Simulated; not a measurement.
# Bands, cutoff and cost in G0W0 for ZrSe2 (1T monolayer)

How do accuracy and time trade against each other in G0W0 on ZrSe2 (1T monolayer)?

Method: G0W0 on LDA, plane waves, PAW; PAW set soft_1.

## Step 1: The starting structure

The cell holds 3 atoms: 1 Zr and 2 Se. Its edges and angles: a = 3.718 Å, b = 3.718 Å, c = 29.400 Å, α = 90.0°, β = 90.0°, γ = 120.0°. Vacuum lies along c.

Coordinates:

```cif
data_structure
_symmetry_space_group_name_H-M 'P 1'
_symmetry_Int_Tables_number 1
_cell_length_a 3.7183
_cell_length_b 3.7183
_cell_length_c 29.4000
_cell_angle_alpha 90.000
_cell_angle_beta 90.000
_cell_angle_gamma 120.000
_cell_volume 352.03
loop_
_atom_site_label
_atom_site_type_symbol
_atom_site_fract_x
_atom_site_fract_y
_atom_site_fract_z
_atom_site_occupancy
Zr1 Zr 0.00000 0.00000 0.50000 1
Se2 Se 0.33333 0.66667 0.55311 1
Se3 Se 0.66667 0.33333 0.44689 1
```

The structure was relaxed with LDA. The runs that relaxed it are not among those shown. The Coulomb interaction is cut off across the vacuum.

## Step 2: 172 empty bands, screening to 36 eV

Now the one-shot GW correction: screening in the RPA, then the self-energy of the levels asked for. This step takes PAW set soft_1 files.

Input file input.yaml:

```yaml
crystal:
  lattice:
    - [3.7183383315, 0.0, 0.0]
    - [-1.8591691658, 3.220175455, 0.0]
    - [0.0, 0.0, 29.4]
  atoms:
    - { symbol: Zr, position: [0.0, 0.0, 0.5] }
    - { symbol: Se, position: [0.3333333333, 0.6666666667, 0.5531124718] }
    - { symbol: Se, position: [0.6666666667, 0.3333333333, 0.4468875282] }
  periodic: [true, true, false]
kpoints:
  mp_grid: { grid: [6, 6, 1] }
hamiltonian:
  xc: lda
  pseudopotentials: { kind: paw, paw: { folder: soft_1 }, xc_functional: pbe }
scf:
  occupations: { method: fixed }
gw:
  n_empty_bands: 172
  ecut_chi: 36
  qp_bands: [v2, c2]
  qp_kpoints: band_edges
  screening: { model: contour_deformation }
```

Launch:

```console
> dft run input.yaml --threads 4 --pin off --max-ram 17510MiB --backend cpu --events-out ev --progress --plain --runs-dir out
```

Numbers of over 12 decimals in the logs are rounded to 6 here.

Output:

```text
Engine: dft, aarch64-unknown-linux-gnu
Pseudopotentials: kind: paw
Pseudopotential: Zr, paw, valence charge 12, recommended cutoff 420 eV (normal), soft_1/Zr.paw
Pseudopotential: Se, paw, valence charge 16, recommended cutoff 420 eV (normal), soft_1/Se.paw
Functional definition: SPW92
  exchange = slater_x
  correlation = pw_c
Crystal: 3 atoms, lattice volume = 352.027 Å³
Basis set: ecut = 420 eV, 6879 PW (Γ)
Bands: 27, of which v1, the nominal top of the filled ones, is band 22 counted from 1 (21 counted from 0)
Symmetry: 12 space group operations
Space group: P-3m1 (ITA 164), of the structure as read, at distance tolerance 7.1e-5 Å
k-points: 7 of 36
Non-local potential: Zr, projectors of the file, l = 0: 3, l = 1: 2, l = 2: 2, l = 3: 1
Non-local potential: Se, projectors of the file, l = 0: 2, l = 1: 2, l = 2: 3, l = 3: 1
PAW form: soft (Blöchl's): semilocal exchange-correlation on the pseudo side does not see the compensation charge
PAW frozen core: Zr, regenerated for the run's functional, and the local potential with it (the file was generated under x = pbe(κ = 0.804, μ = 0.219515), c = pbe(β = 0.066725))
PAW frozen core: Se, regenerated for the run's functional, and the local potential with it (the file was generated under x = pbe(κ = 0.804, μ = 0.219515), c = pbe(β = 0.066725))
PAW one-centre angular grid: Zr, 590 points (default); XC on 64 Gauss nodes
PAW one-centre angular grid: Se, 590 points (default); XC on 64 Gauss nodes
Initial density: superposition of atomic densities (neutral atoms: chi_scale 0, normalization atom)
Initial wavefunctions: pseudopotential atomic-orbital guess
Functional: x = slater, c = lda
SCF iter   1: F=—  HF=-14848.470619 eV  |F-HF|=—  |Δ(HF+E_count)|=         —  Δρ=1.79e-2  dr2=1.73e0  ethr=3.10e-3  ⟨swp⟩=6.7  Hψ=810  notcnv=0  defer=19
preconditioner: auto → Resta (q_TF=auto, 1.929 Å⁻¹)  ε∞=1.9  [insulator: Δε(μ)=0.923 eV  Ē_g=8.521 eV  n_scr=18 (ndim 8)  ℏωp=7.9 eV  f_vac=0.761  ε∞_Penn≈1.9  vacuum switching on, ρ_ref=5.3e-3 e/Å³]
SCF iter   2: F=—  HF=-14847.918227 eV  |F-HF|=—  |Δ(HF+E_count)|=   5.52e-1  Δρ=6.81e-3  dr2=2.20e-1  ethr=3.10e-3  ⟨swp⟩=4.0  Hψ=406  notcnv=0  defer=20
SCF iter   3: F=—  HF=-14847.879145 eV  |F-HF|=—  |Δ(HF+E_count)|=   3.91e-2  Δρ=4.01e-3  dr2=1.03e-1  ethr=4.99e-4  ⟨swp⟩=4.1  Hψ=400  notcnv=0  defer=20
SCF iter   4: F=—  HF=-14847.861383 eV  |F-HF|=—  |Δ(HF+E_count)|=   1.78e-2  Δρ=1.47e-3  dr2=8.01e-3  ethr=2.35e-4  ⟨swp⟩=3.6  Hψ=284  notcnv=0  defer=20
SCF iter   5: F=—  HF=-14847.860772 eV  |F-HF|=—  |Δ(HF+E_count)|=   6.11e-4  Δρ=3.47e-4  dr2=2.81e-4  ethr=1.82e-5  ⟨swp⟩=3.3  Hψ=360  notcnv=0  defer=20
SCF iter   6: F=—  HF=-14847.860872 eV  |F-HF|=—  |Δ(HF+E_count)|=   1.00e-4  Δρ=9.28e-5  dr2=1.86e-5  ethr=6.38e-7  ⟨swp⟩=3.1  Hψ=357  notcnv=0  defer=20
SCF iter   7: F=—  HF=-14847.860887 eV  |F-HF|=—  |Δ(HF+E_count)|=   1.45e-5  Δρ=2.39e-5  dr2=2.74e-6  ethr=4.23e-8  ⟨swp⟩=3.0  Hψ=400  notcnv=0  defer=19
SCF iter   8: F=-14847.860887 eV  HF=-14847.860887 eV  |F-HF|=2.56e-8  |Δ(HF+E_count)|=   2.52e-7  Δρ=4.32e-6  dr2=3.73e-8  ethr=2.27e-10  ⟨swp⟩=16.0  Hψ=1261  notcnv=0
SCF 1 converged in 8 iterations: F = -14847.860887 eV  dr2 = 3.73e-8
  greatest PAW one-centre occupation: 1.000 electrons in one spin orbital (limit 2), on the Se atom at site 2 (counted from 0), in its partial waves of l = 2
NSCF: frozen V_eff on 7 k-points
G₀W₀ screening: q 1/7
[... further progress lines ...]
SCF converged after 8 iterations
Free energy (F): -14847.860887 eV
Harris-Foulkes:  -14847.860887 eV  (|F-HF|=2.56e-8)
Internal energy: -14847.860887 eV  (E = F + TS)
E sigma→0 (E₀):  -14847.860887 eV
Fermi energy:    -5.680812 eV
--- Per-component energies (eV) ---
  E_band       = -1534.456237
  E_kinetic    = 540.324562
  E_local      = -89667.050019  (includes V_loc(G=0)·N_el)
  E_nonlocal   = -623.966251
  E_hartree    = 44533.284945
  E_xc         = -324.131153
  E_vxc        = -364.909367  (∫ρ·V_xc dr)
  E_paw        = -6950.013495  (= ΣΔE_a)
  E_vpaw       = -485.411882  (= ΣTr[D̂ρ^β])
  E_aug_tail   = -0.000769  (compensation charges beyond the density's cutoff)
  E_ewald      = 37638.886175
  E_core_change = 4.805120  (= ΣΔE_core)
  E_smearing   = -0.000000  (= −TS)
  E_closure    = 0.000000  (closes the sum)
  Σ components = -14847.860887   (vs F -14847.860887, Δ=0.00e0)
--- Band table (eV; the first three rows and the last of 7) ---
  k-point 0: bands = [... 18 lower, -8.3535, -6.9956, -5.6808, -5.6808, -4.6809, -4.6809, -4.0827, -1.1828, ... 1 higher]
  k-point 1: bands = [... 18 lower, -8.2256, -7.4278, -6.4991, -6.4262, -4.7284, -3.8515, -3.5619, -2.0409, ... 1 higher]
  k-point 2: bands = [... 18 lower, -8.5911, -8.1912, -6.9458, -6.8236, -5.2022, -3.2407, -2.9849, -1.3324, ... 1 higher]
  k-point 6: bands = [... 18 lower, -9.3432, -7.9472, -7.9472, -7.8039, -3.8804, -3.2688, -3.2688, -1.1542, ... 1 higher]
--- G₀W₀: contour deformation, 8 samples at zero and on the imaginary axis and 2 off it, 36 q-points, 172 empty bands' worth ---
  eigenvalues of the whole cell's RPA ε∞ on this k-mesh (on a slab, of 1 + 4πα/V) = 1.1709, 6.7687, 6.7687; static W/v taken at q = 0 is 0.364574
  gw.qp_kpoints: band_edges: 6 of 7 stored k-points solved, in 1 pass; an edge of the gap read off the rows below is read off those points alone
    valence top: of the k-points left out ik 6 came nearest to being solved in a further pass, in band 22 (counted from 1, as in the quasiparticle table): it holds the edge there only if its correction is more favourable than any solved in that band by at least 2.120 eV; those differ by 0.191 eV
    conduction bottom: of the k-points left out ik 6 came nearest to being solved in a further pass, in band 23 (counted from 1, as in the quasiparticle table): it holds the edge there only if its correction is more favourable than any solved in that band by at least 1.499 eV; those differ by 0.085 eV
  `?` marks the rows in doubt; gw_qp.tsv's column doubts and the gw_qp event give each row's grounds
    ik  band        ε_KS         Σx   Σc(E_QP)       V_xc       Z   E_QP_lin       E_QP  E_QP is
     0    21     -5.6808   -17.5687     1.6665   -16.1318  0.6951    -5.4540    -5.4511  root
     0    22     -5.6808   -17.5687     1.6665   -16.1318  0.6951    -5.4540    -5.4511  root
     0    23     -4.6809   -10.6785    -4.6745   -16.2910  0.6780    -3.5680    -3.7429  root ?
     0    24     -4.6809   -10.6785    -4.6745   -16.2910  0.6780    -3.5680    -3.7429  root ?
     1    21     -6.4991   -16.8530     2.1183   -14.7971  0.6808    -6.4369    -6.4367  root
     1    22     -6.4262   -16.8392     1.4233   -15.6483  0.6850    -6.1968    -6.1937  root
     1    23     -4.7284   -10.4240    -4.4135   -15.7349  0.6788    -3.6930    -3.8309  root ?
     1    24     -3.8515   -11.2753    -4.6371   -16.8481  0.6643    -2.7746    -2.9158  root ?
     2    21     -6.9458   -17.1678     2.2817   -14.9486  0.6662    -6.8829    -6.8832  root
     2    22     -6.8236   -17.2718     1.9533   -15.4477  0.6789    -6.6957    -6.6944  root
     2    23     -5.2022   -10.0981    -4.0537   -15.0044  0.6854    -4.2444    -4.3496  root ?
     2    24     -3.2407   -10.9673    -5.5163   -17.4765  0.6526    -2.0673    -2.2478  root ?
     3    21     -7.2957   -17.0889     2.4482   -14.6397  0.6621    -7.2966    -7.2966  root
     3    22     -6.7825   -17.5591     2.1860   -15.4588  0.6818    -6.6974    -6.6969  root
     3    23     -5.3874   -10.3066    -3.8423   -15.0093  0.6867    -4.4467    -4.5270  root
     3    24     -3.0482   -11.0894    -5.9669   -18.0948  0.6455    -1.7963    -2.0099  root ?
     4    21     -7.5646   -16.8849     1.9655   -15.0854  0.6626    -7.4002    -7.3986  root
     4    22     -6.5692   -17.3764     2.2058   -15.2535  0.6783    -6.4867    -6.4862  root
     4    23     -4.3793   -10.2216    -4.8070   -15.9361  0.6682    -3.3282    -3.4719  root ?
     4    24     -3.9545   -10.5685    -4.2489   -15.6861  0.6706    -2.9827    -3.0858  root ?
     5    21     -7.8862   -17.1840     2.3914   -14.8817  0.6548    -7.7976    -7.7971  root
     5    22     -7.2663   -17.2835     2.4196   -14.9055  0.6625    -7.2255    -7.2247  root
     5    23     -4.4898   -10.5348    -4.2679   -15.6658  0.6743    -3.5103    -3.6266  root ?
     5    24     -3.3404   -10.5566    -5.2310   -16.7427  0.6551    -2.2357    -2.3853  root ?
```

Elapsed: 32 s, on 4 threads of Arm Neoverse V2, shared host; peak memory 1.2 GiB.

The column dr2 measures how far the density is from self-consistency, as an energy; F and HF (Harris–Foulkes) agree once it is small.

This step gave:

* bands summed: 194
* plane waves in the screening matrix: 167
* q-points in the mesh: 36
* G0W0 gap on the mesh: 0.9242 eV
* k of the valence top: 0, 0, 0
* k of the conduction bottom: 0, -0.5, 0
* starting gap on the mesh: 0.2934 eV
* Z at the valence top: 0.6951
* Z at the conduction bottom: 0.6867
* least direct G0W0 gap on the computed points: 1.708 eV

The gap on the mesh goes from 0.29 eV to 0.92 eV, a correction of +0.63 eV. Between the two edge states, bare exchange in place of the xc potential would open the gap by 6.14 eV, and correlation takes back 5.51 eV.

## Step 3: 418 empty bands, screening to 65 eV

Bands and screening cutoff are moved together, since each hides the error of the other.

input.yaml, as its differences from that of step 2:

```diff
@@ -17,5 +17,6 @@
   occupations: { method: fixed }
+  convergence: { dr2_threshold: 1.0e-10 }
 gw:
-  n_empty_bands: 172
-  ecut_chi: 36
+  n_empty_bands: 418
+  ecut_chi: 65.0
   qp_bands: [v2, c2]
```

Output:

```text
[...]
Crystal: 3 atoms, lattice volume = 352.027 Å³
Basis set: ecut = 420 eV, 6879 PW (Γ)
Bands: 27, of which v1, the nominal top of the filled ones, is band 22 counted from 1 (21 counted from 0)
Symmetry: 12 space group operations
[...]
k-points: 7 of 36
[...]
SCF iter   1: F=—  HF=-14848.470619 eV  |F-HF|=—  |Δ(HF+E_count)|=         —  Δρ=1.79e-2  dr2=1.73e0  ethr=3.10e-3  ⟨swp⟩=6.7  Hψ=810  notcnv=0  defer=19
[...]
SCF iter  11: F=-14847.860887 eV  HF=-14847.860887 eV  |F-HF|=7.28e-12  |Δ(HF+E_count)|=  2.98e-10  Δρ=4.81e-8  dr2=6.16e-12  ethr=1.00e-12  ⟨swp⟩=16.1  Hψ=929  notcnv=0
SCF 1 converged in 11 iterations: F = -14847.860887 eV  dr2 = 6.16e-12
[...]
NSCF: frozen V_eff on 7 k-points
G₀W₀ screening: q 1/7
[... further progress lines ...]
SCF converged after 11 iterations
Free energy (F): -14847.860887 eV
[...]
Internal energy: -14847.860887 eV  (E = F + TS)
E sigma→0 (E₀):  -14847.860887 eV
Fermi energy:    -5.680429 eV
[...]
--- Band table (eV; the first three rows and the last of 7) ---
  k-point 0: bands = [... 18 lower, -8.3532, -6.9952, -5.6804, -5.6804, -4.6806, -4.6806, -4.0823, -1.1825, ... 1 higher]
  k-point 1: bands = [... 18 lower, -8.2252, -7.4275, -6.4987, -6.4258, -4.7280, -3.8512, -3.5615, -2.0406, ... 1 higher]
  k-point 2: bands = [... 18 lower, -8.5908, -8.1909, -6.9454, -6.8232, -5.2018, -3.2403, -2.9845, -1.3320, ... 1 higher]
  k-point 6: bands = [... 18 lower, -9.3428, -7.9468, -7.9468, -7.8035, -3.8800, -3.2685, -3.2685, -1.1538, ... 1 higher]
[...]
bands read: the sum over 440 bands ends inside a degenerate multiplet in 2 slots, whose members it reads at an even weight; the widest, k=0: bands 440 to 441 (counted from 1) at 1/2 each
[...]
0    21     -5.6804   -17.5687     1.3743   -16.1318  0.6881    -5.7432    -5.7430  root
     0    22     -5.6804   -17.5687     1.3743   -16.1318  0.6881    -5.7432    -5.7430  root
     0    23     -4.6806   -10.6785    -4.8480   -16.2911  0.6724    -3.8452    -3.9160  root
     0    24     -4.6806   -10.6785    -4.8480   -16.2911  0.6724    -3.8452    -3.9160  root
     1    21     -6.4987   -16.8530     1.8792   -14.7970  0.6741    -6.6776    -6.6754  root
     1    22     -6.4258   -16.8392     1.1543   -15.6483  0.6786    -6.4624    -6.4623  root
     1    23     -4.7280   -10.4240    -4.5965   -15.7350  0.6733    -3.9569    -4.0135  root
     1    24     -3.8512   -11.2754    -4.8523   -16.8482  0.6584    -3.0693    -3.1308  root
[...]
5    21     -7.8858   -17.1840     2.1677   -14.8817  0.6488    -8.0216    -8.0204  root
     5    22     -7.2659   -17.2835     2.1923   -14.9055  0.6556    -7.4548    -7.4516  root
     5    23     -4.4894   -10.5348    -4.4634   -15.6659  0.6685    -3.7730    -3.8217  root
     5    24     -3.3401   -10.5566    -5.4363   -16.7428  0.6503    -2.5226    -2.5902  root
```

Elapsed: 2.3 min, on 4 threads; peak memory 2.6 GiB; 8.9 min of CPU time.

Numbers from this step:

| Property | Result |
| --- | --- |
| bands summed | 440 |
| plane waves in the screening matrix | 465 |
| q-points in the mesh | 36 |
| G0W0 gap on the mesh | 1.016 eV |
| k of the valence top | 0, 0, 0 |
| k of the conduction bottom | 0, -0.5, 0 |
| starting gap on the mesh | 0.2934 eV |
| Z at the valence top | 0.6881 |
| Z at the conduction bottom | 0.6813 |
| least direct G0W0 gap on the computed points | 1.827 eV |

Against the run with 6×6×1 mesh, 172 empty bands, screening to 36 eV, PAW set soft_1 files, the gap moves by +0.09 eV.

## Step 4: Side by side

Times are wall times on 4 threads of Arm Neoverse V2, shared host, good to a factor of about two.

```csv
mesh,files,frequency,bands summed,cutoff (eV),start (eV),G0W0 (eV),time,host memory (GiB)
6×6×1,PAW set soft_1,contour deformation,194,36,0.293,0.924,32 s,1.2
6×6×1,PAW set soft_1,contour deformation,440,65,0.293,1.016,2.3 min,2.6
```

How the two edges are built up, in eV (the quasiparticle level is the starting level plus Σx plus Σc less Vxc):

```csv
run,edge,start,Σx,Σc,Vxc,Z,QP
194 bands,valence top,-5.68,-17.57,1.67,-16.13,0.70,-5.45
194 bands,conduction bottom,-5.39,-10.31,-3.84,-15.01,0.69,-4.53
440 bands,valence top,-5.68,-17.57,1.37,-16.13,0.69,-5.74
440 bands,conduction bottom,-5.39,-10.31,-4.04,-15.01,0.68,-4.73
```

## Step 5: Outcome

* 194 bands, 36 eV: 0.924 eV
* 440 bands, 65 eV: 1.016 eV
* estimated limit in bands and cutoff: 1.09 eV
* mesh and start: 6×6×1, LDA

A line in one over the bands through the two rungs gives 1.09 eV, +0.07 eV from the top rung; with two points alone it is an unchecked estimate. The rungs stand 0.16 eV (194 bands) and 0.07 eV (440 bands) from it. From 194 to 440 bands the gap moves by +0.09 eV while the time grows 4.3-fold. Σc changes by −0.29 eV at the valence top and −0.20 eV at the conduction bottom, so the levels themselves move more than the gap between them. The mesh in the plane is coarse for a sheet; gap and any exciton binding can still move on denser ones. The many-body steps are scalar-relativistic: spin-orbit coupling is not in them.

[Paths, hosts, dates, memory and timing lines, banners, echoed tables and standing remarks are left out of the program output.]

[Logs are printed without paths, hosts, clocks, repeated set-up lines and the standing remarks that a program may print on its own settings, such as how far it seeks lower states.]

[Runs of the session that timed out or met a known fault of the program may be left out.]

[Cells called generated may have been cut or substituted from an entry of the Crystallography Open Database or the Materials Project.]

[Hosts, paths, dates, database ids (printed as entryN), source tags and the programs' standing remarks are cut or masked in the printed files.]
